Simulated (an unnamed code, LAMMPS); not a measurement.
# How settings change the result for liquid Zn38Se23S15 at 1870 K (76 atoms), part 3 of 3

One fixed geometry of liquid Zn38Se23S15 at 1870 K (76 atoms) is solved on a ladder of settings. A setting counts as converged where the r.m.s. difference of forces stays under 1 % of the r.m.s. force.

unnamed code; Kohn-Sham DFT, PBE, PAW (set soft_2), plane waves.

The cell: 38 Zn, 23 Se and 15 S. The starting topology of bonds comes from the classical model. The Brillouin zone is sampled at Γ only, in a cell whose shortest periodic width is 12 Å.

So far. Step 9 (JTH PAW set (1080 eV)): Forces differ from the reference by 4.7 meV/Å r.m.s., 0.70 % of their size; the pressure by -0.038 GPa. It took 2.8 min and 20 cycles; the reference's time can't be set against it, since the two runs asked for unlike analyses. Step 10 (A run with a doubtful setting): The fault in the input: a threshold that can't be met (scf.convergence.dr2_threshold = -1e-06). The fix is to take out scf.convergence.dr2_threshold.

## Step 12: The reference in detail

The comparisons rest on this run, so its electronic structure is set out here.

Neighbours are counted within 3.22 Å (Zn-Se), 3.02 Å (Zn-S).

Length of the force by element and coordination:

```tsv
element	coordination	atoms	mean length of the force (eV/Å)	spread	least	most
S	all	15	1.23	0.498	0.501	2.04
S	2	1	1.59	0	1.59	1.59
S	3	2	0.738	0.172	0.566	0.909
S	4	6	0.996	0.364	0.501	1.69
S	5	6	1.57	0.455	0.898	2.04
Se	all	23	1.16	0.619	0.407	2.95
Se	1	1	0.776	0	0.776	0.776
Se	2	2	1.36	0.956	0.407	2.32
Se	3	4	0.764	0.373	0.437	1.38
Se	4	9	1.54	0.581	0.868	2.95
Se	5	6	0.949	0.343	0.519	1.44
Se	6	1	0.637	0	0.637	0.637
Zn	all	38	0.785	0.543	0.148	2.94
Zn	3	7	0.547	0.192	0.287	0.823
Zn	4	25	0.832	0.632	0.148	2.94
Zn	5	6	0.866	0.280	0.578	1.45
```

Intrinsic-atomic-orbital charges by element and coordination:

```tsv
element	coordination	atoms	mean charge (e)	spread	least	most
S	all	15	-1.11	0.101	-1.24	-0.892
S	2	1	-0.892	0	-0.892	-0.892
S	3	2	-1.07	0.0578	-1.13	-1.02
S	4	6	-1.10	0.0696	-1.19	-1.01
S	5	6	-1.17	0.0855	-1.24	-0.990
Se	all	23	-0.983	0.165	-1.22	-0.692
Se	1	1	-0.702	0	-0.702	-0.702
Se	2	2	-0.860	0.135	-0.995	-0.725
Se	3	4	-0.916	0.148	-1.07	-0.742
Se	4	9	-0.976	0.144	-1.16	-0.692
Se	5	6	-1.09	0.111	-1.22	-0.874
Se	6	1	-1.18	0	-1.18	-1.18
Zn	all	38	1.03	0.133	0.757	1.23
Zn	3	7	0.924	0.115	0.780	1.10
Zn	4	25	1.06	0.122	0.757	1.23
Zn	5	6	1.05	0.132	0.819	1.19
```

Density of states as counts of states in windows of 1 eV (from the Fermi level), total and the larger projections:

```tsv
from (eV)	to (eV)	total	Zn d	Se p	S p	Zn s	Se s
-14	-13	30.6	0.6	0.3	0.2	3.1	16.1
-13	-12	32.6	0.9	0.4	0.3	1.4	18.2
-12	-11	8.7	0.2	0.2	0.1	0.3	6.2
-11	-9	0.0	0.0	0.0	0.0	0.0	0.0
-9	-8	1.5	1.1	0.0	0.3	0.1	0.0
-8	-7	247.0	234.3	4.0	5.8	2.2	0.4
-7	-6	135.2	129.0	1.9	1.6	1.6	0.5
-6	-5	30.9	4.6	7.6	8.7	8.5	0.6
-5	-4	36.3	2.6	13.4	10.7	7.6	0.6
-4	-3	38.7	1.9	17.9	13.6	3.1	0.5
-3	-2	51.2	2.2	26.4	17.6	2.3	0.4
-2	-1	39.3	1.2	22.9	10.7	2.2	0.3
-1	0	27.0	0.4	15.8	5.1	3.2	0.3
0	1	21.6	0.2	7.8	3.8	6.4	0.2
1	2	24.9	0.1	5.6	2.8	10.2	0.3
2	3	28.3	0.1	4.5	2.6	9.6	0.3
3	4	31.0	0.1	2.7	1.8	5.2	0.1
4	5	35.7	0.1	1.7	1.0	2.6	0.1
```

Between -26 and -14 eV lie 4 more states.

The stored curve holds about 683 of the 914 electrons; the rest, give or take the few that broadening carries across the Fermi level, lie in deeper levels below its range.

The levels nearest the highest filled one (over half full), pooled over k-points and spins:

```tsv
level less the highest filled one (eV)	occupation
-0.344	2
-0.263	2
-0.239	2
-0.0986	2
-0.031	1.99
0	1.62
0.0317	0.363
0.0558	0.023
0.201	0
0.266	0
0.369	0
0.461	0
```

Electrostatic potential energy in the ac plane at fractional y = 0.439, with atoms of Zn and Se and S within 0.2 Å of it. With pseudopotentials it is smooth inside the atoms' cores, unlike the true potential.

Ten even steps from '0' (-29 eV) to '9' (11 eV), each cell a mean:
```
9975457999999999988789998644689999
9854544899999888899999999988888899
9964445899998422589999999998755799
9987678999986200279999999999766799
9999999999998422589999999999988889
8999999999999877886457998899998766
6888778999999999840002788899987422
6862014899999999840101799999997433
8840101699999999974236899999998877
9862003899999998888889999999999999
9998778999888853478999999999999999
9999999999888620148999999989999999
9999877899999742368999987667899999
9998411379999987788899985335899999
9986100048999999864457886446899999
8997200168999999646654898888986346
7999866789999999646654899999960000
6999987667999999854447999999960000
8999964444699988988889999999986336
9999854664589988999999999999999999
9999964444799999999999999988899999
9999998778999999999999998533589999
9999999999999999998889986100058999
9999899999999999987679996100158999
```
Columns run along a (11.9 Å; values clipped at the 3rd and 97th percentile), rows up along c (11.9 Å). Atoms in or near the plane, at fractional coordinates: Zn at (0.17, 0.38), Zn at (0.79, 0.04), Se at (0.22, 0.18), Se at (0.56, 0.32), S at (0.57, 0.69), S at (0.93, 0.28), S at (0.13, 0.64).

Valence density in the ac plane at fractional y = 0.439, with atoms of Zn and Se and S within 0.2 Å of it. It is the smooth field of the valence electrons, not physical close to the nuclei.

Ten steps, logarithmic in the rise over the least value, from '0' (0 e/Å³) to '9' (22 e/Å³), each cell a mean:
```
0123432100000000112211000133211000
0135763210000111111100000011222110
0124553110011244210000000001233210
0112221100011466310000000001222210
0000100000001244211110000000112111
1000000000000011123332110000011122
2112221100000000133333211000001343
2223333200000000133233210000001233
1233233210000000123332100000001111
0123333210000011111211000000110000
0012221111111123311000000001110000
0000110011111245521000000011100000
0000111111111134321000001221000000
0001255311000011111111012332100000
0001599621000001134432112322111111
1101377520000001258973211111123332
2100122211000001259973100000133333
2100112222100001134532100000123333
1000125774210001111110000000013332
0000136996311000000000000000001111
0000124664210000000000000001000000
0000012221100000001000001233210000
0000000000000000011111002489620000
0001111000000000112221111488621000
```
Columns run along a (11.9 Å), rows up along c (11.9 Å). Atoms in or near the plane, at fractional coordinates: Zn at (0.17, 0.38), Zn at (0.79, 0.04), Se at (0.22, 0.18), Se at (0.56, 0.32), S at (0.57, 0.69), S at (0.93, 0.28), S at (0.13, 0.64).

Mean intrinsic-atomic-orbital charges: S -1.11, Se -0.98, Zn +1.03 e. Within 0.4 eV of the Fermi level the largest share is Se p (55 % of the projected weight).

## Step 13: Local order

These statistics describe the geometry on which the runs were made.

Density 4.69 g/cm³, 22.30 Å³ an atom.

g(r), total and by pair (bins of 0.2 Å):

```tsv
r (Å)	total	Zn-Zn	Zn-Se	Zn-S	Se-Se	Se-S	S-S
2.10	0.10	0.00	0.16	0.25	0.00	0.00	0.00
2.30	0.82	0.00	0.69	3.08	0.00	0.00	0.00
2.50	2.24	0.14	3.88	4.84	0.00	0.59	0.00
2.70	1.22	0.00	2.21	2.64	0.00	0.27	0.00
2.90	1.12	1.02	1.65	0.87	0.00	1.65	0.00
3.10	0.80	1.65	0.89	0.25	0.79	0.00	0.00
3.30	0.95	1.71	0.42	0.33	1.83	1.05	1.11
3.50	0.78	1.15	0.37	0.38	1.26	1.10	1.49
3.70	1.28	1.35	0.96	0.76	1.48	1.85	3.95
3.90	1.18	1.64	0.71	0.55	1.82	1.83	1.55
4.10	1.14	1.32	0.96	0.56	1.21	1.98	1.44
4.30	1.14	1.21	1.17	0.90	1.10	0.96	2.30
4.50	0.99	0.92	0.77	0.99	1.89	1.26	0.29
4.70	1.00	0.89	0.91	1.08	1.05	1.33	0.80
4.90	0.96	0.70	1.10	1.45	0.54	0.64	1.01
5.10	0.76	0.54	1.01	0.77	0.88	0.37	1.14
5.30	0.89	0.87	0.95	1.25	0.37	0.63	0.66
5.50	0.97	0.83	1.27	1.01	0.76	0.84	0.20
5.70	0.84	0.61	0.97	1.23	0.55	0.84	0.00
5.90	1.12	1.12	1.06	1.36	1.10	0.84	1.21
```

Bonds by pair of elements; cutoffs follow the first minimum of g(r), held within bounds set by covalent radii, and pairs that aren't listed don't count as bonded:

```tsv
pair A-B	cutoff (Å)	bonds	mean length (Å)	spread (Å)	shortest (Å)	B about A	A about B
Zn-Se	3.22	89	2.71	0.228	2.18	2.34	3.87
Zn-S	3.02	62	2.52	0.181	2.17	1.63	4.13
```

How many atoms have how many bonded neighbours:

```tsv
element	mean	1	2	3	4	5	6
S	4.13	0	1	2	6	6	0
Se	3.87	1	2	4	9	6	1
Zn	3.97	0	0	7	25	6	0
```

Bond angles, per cent of each kind in bins of 5°:

```tsv
angle (°)	Zn-Se-Zn	S-Zn-Se	Zn-S-Zn	Se-Zn-Se	S-Zn-S
50–55	0.7	1.0	0.0	0.0	0.0
55–60	1.4	1.0	0.0	0.0	0.0
60–65	4.2	0.0	3.9	0.0	0.0
65–70	4.9	0.0	2.9	2.4	0.0
70–75	6.3	1.0	6.8	2.4	0.0
75–80	5.6	2.9	6.8	5.9	4.9
80–85	4.9	8.6	7.8	4.7	4.9
85–90	6.3	6.7	9.7	3.5	7.3
90–95	6.3	6.7	4.9	11.8	9.8
95–100	8.4	12.4	1.9	8.2	12.2
100–105	8.4	6.7	5.8	7.1	9.8
105–110	4.9	11.4	8.7	8.2	17.1
110–115	6.3	8.6	7.8	11.8	4.9
115–120	4.9	9.5	4.9	8.2	9.8
120–125	4.9	3.8	6.8	5.9	2.4
125–130	4.2	1.0	4.9	7.1	4.9
130–135	6.3	6.7	2.9	2.4	7.3
135–140	0.7	5.7	2.9	1.2	0.0
140–145	4.2	1.9	1.9	1.2	2.4
145–150	2.1	1.0	1.0	3.5	2.4
150–155	1.4	1.9	2.9	0.0	0.0
155–160	0.0	1.0	1.0	2.4	0.0
160–165	0.0	0.0	1.0	1.2	0.0
165–170	2.8	1.0	1.0	0.0	0.0
170–175	0.0	0.0	1.9	1.2	0.0
```

Bond angles (no mean is given where the spread exceeds 20°):

```tsv
angle	count	mean (°)	spread (°)
Zn-Se-Zn	143	-	-
S-Zn-Se	105	-	-
Zn-S-Zn	103	-	-
Se-Zn-Se	85	-	-
S-Zn-S	41	106	17
```

Bond length by coordination (bonds to H left out):

```tsv
element	coordination	atoms	mean bond length (Å)
S	2	1	2.60
S	3	2	2.38
S	4	6	2.54
S	5	6	2.54
Se	1	1	2.55
Se	2	2	2.63
Se	3	4	2.73
Se	4	9	2.66
Se	5	6	2.73
Se	6	1	2.89
Zn	3	7	2.62
Zn	4	25	2.6
Zn	5	6	2.75
```

Rings of the network by King's shortest-path rule, up to 12 atoms, one path for each pair of neighbours; H, halogens, alkali and alkaline-earth atoms are left out, and the last column divides by all other atoms, bonded or not:

```tsv
ring size (atoms)	rings	per network atom
4	31	0.408
6	108	1.42
8	45	0.592
10	4	0.053
```

First main peaks of g(r), for some of the pairs, lie near 2.6 Å (Zn-Se), 2.4 Å (Zn-S) and 3.7 Å (S-S). By these cutoffs 40 % of S atoms have 4 and as many 5, 39 % of Se atoms have 4 and 66 % of Zn atoms have 4 bonded neighbours. Rings of 6 atoms are the most common (57 % of those counted); sizes run from 4 to 10.

The surroundings of Se46, which has 1 bonded neighbour where the commonest count for Se is 4, nearest first, numbered as they follow in the input and with coordinates relative to it.

```tsv
atom	x	y	z	distance (Å)	bonds	intrinsic-atomic-orbital charge (e)	Fx	Fy	Fz (eV/Å)
Se46	0.00	0.00	0.00	0.00	1	-0.70	0.72	0.24	0.18
Zn31	1.52	0.90	1.84	2.55	4	1.14	-0.48	-0.06	-0.94
S62	-0.17	-2.44	1.50	2.87	4	-1.08	-0.38	-0.08	1.08
Se59	1.81	1.86	-1.77	3.14	2	-0.72	-0.38	-0.04	-0.13
Zn23	1.50	-3.02	-0.32	3.38	4	1.23	1.09	2.44	1.22
Se43	3.15	-1.12	-0.89	3.46	3	-1.07	0.40	-0.60	0.12
Se52	-2.35	0.53	-2.50	3.47	5	-1.05	0.35	0.92	-1.05
Zn22	-3.46	0.18	-0.44	3.49	3	1.07	0.05	-0.53	0.03
Zn12	-2.11	0.38	3.04	3.72	3	0.97	-0.67	-0.44	-0.20
S75	-0.12	1.39	3.46	3.73	5	-1.24	0.44	-0.17	0.94
Zn13	-0.44	2.52	-2.73	3.75	4	1.14	0.13	0.07	0.35
Zn32	-1.96	-2.41	-2.11	3.76	4	1.12	0.60	0.09	1.02
Se60	-3.14	1.86	1.22	3.85	4	-1.06	-0.49	0.77	0.98
```

The column of bonds counts only the pairs Zn-Se within 3.22 Å, Zn-S within 3.02 Å; other neighbours, such as metal atoms beside each other in a compound, aren't counted, and periodic images can show an atom twice.

## Step 14: Results

```
free energy per atom        : -3492.8100 eV/atom
pressure                    : -1.646 GPa
r.m.s. force component      : 0.6652 eV/Å
wall time of the 7 DFT runs : 28 min
```

No finished run tests a higher cutoff or a denser k-mesh on its own, so convergence there is open, and in a cell without a clear gap sampling can be the largest error. Of the numerical variants, support functions high (0.057 %) and cutoff 350 eV (0.36 %) stay within 1 % of the reference; cutoff 200 eV (13 %) lies over 1 %. Among the changes of functional, dispersion, potentials or spin set against this reference, functional LDA moves the forces most, by 103 meV/Å r.m.s. (15 %). At 76 atoms the run with support functions high takes roughly 21 times the time of plane waves (whose run also made extra analyses, so the like-for-like ratio is larger), in 30 SCF cycles against 16. Differences between support functions and plane waves include what basis error the plane-wave run still has.

2 levels are partly filled, by over 2 % (at Γ alone): no clear gap opens at this level. Counting bonds as in the table, 40 % of S atoms have 4 and as many 5, 39 % of Se atoms have 4 and 66 % of Zn atoms have 4 bonded neighbours.

Caveats: The force components of 0.67 eV/Å r.m.s. come partly from thermal motion and partly from the difference between the classical potential and DFT. The pressure of -1.6 GPa is that of one thermal frame, in which the classical model's bond lengths enter as well as the volume, without the kinetic term.

Wall times in the study that this comes from, which may hold more runs than are used here (Zn38Se23S15, 76 atoms), on shared hosts:

| program | run | level | k-mesh | cutoff | hardware | wall time |
| --- | --- | --- | --- | --- | --- | --- |
| unnamed code | SCF and DOS | PBE | 1×1×1 | 420 eV | 4 threads of Arm Neoverse V1 | 63 s |
| unnamed code | SCF and DOS (altered settings) | PBE | 1×1×1 | 200 eV | 4 threads of Arm Neoverse V1 | 27 s |
| unnamed code | SCF and DOS | LDA | 1×1×1 | 420 eV | 4 threads of Arm Neoverse V1 | 54 s |
| unnamed code | SCF and DOS | PBEsol | 1×1×1 | 420 eV | 4 threads of Arm Neoverse V1 | 56 s |
| unnamed code | SCF and DOS | PBE | 1×1×1 | 350 eV | 4 threads of Arm Neoverse V1 | 45 s |
| unnamed code | SCF and DOS | PBE, high-accuracy support functions | 1×1×1 | 420 eV | 4 threads of Arm Neoverse V1 | 21 min |
| unnamed code | SCF and DOS | PBE | 1×1×1 | 1080 eV | 4 threads of Arm Neoverse V1 | 2.8 min |

[Logs are printed without paths, hosts, clocks, repeated set-up lines and the standing remarks that a program may print on its own settings, such as how far it seeks lower states.]

[Hosts, paths, dates, database ids (printed as entryN), source tags and the programs' standing remarks are cut or masked in the printed files.]
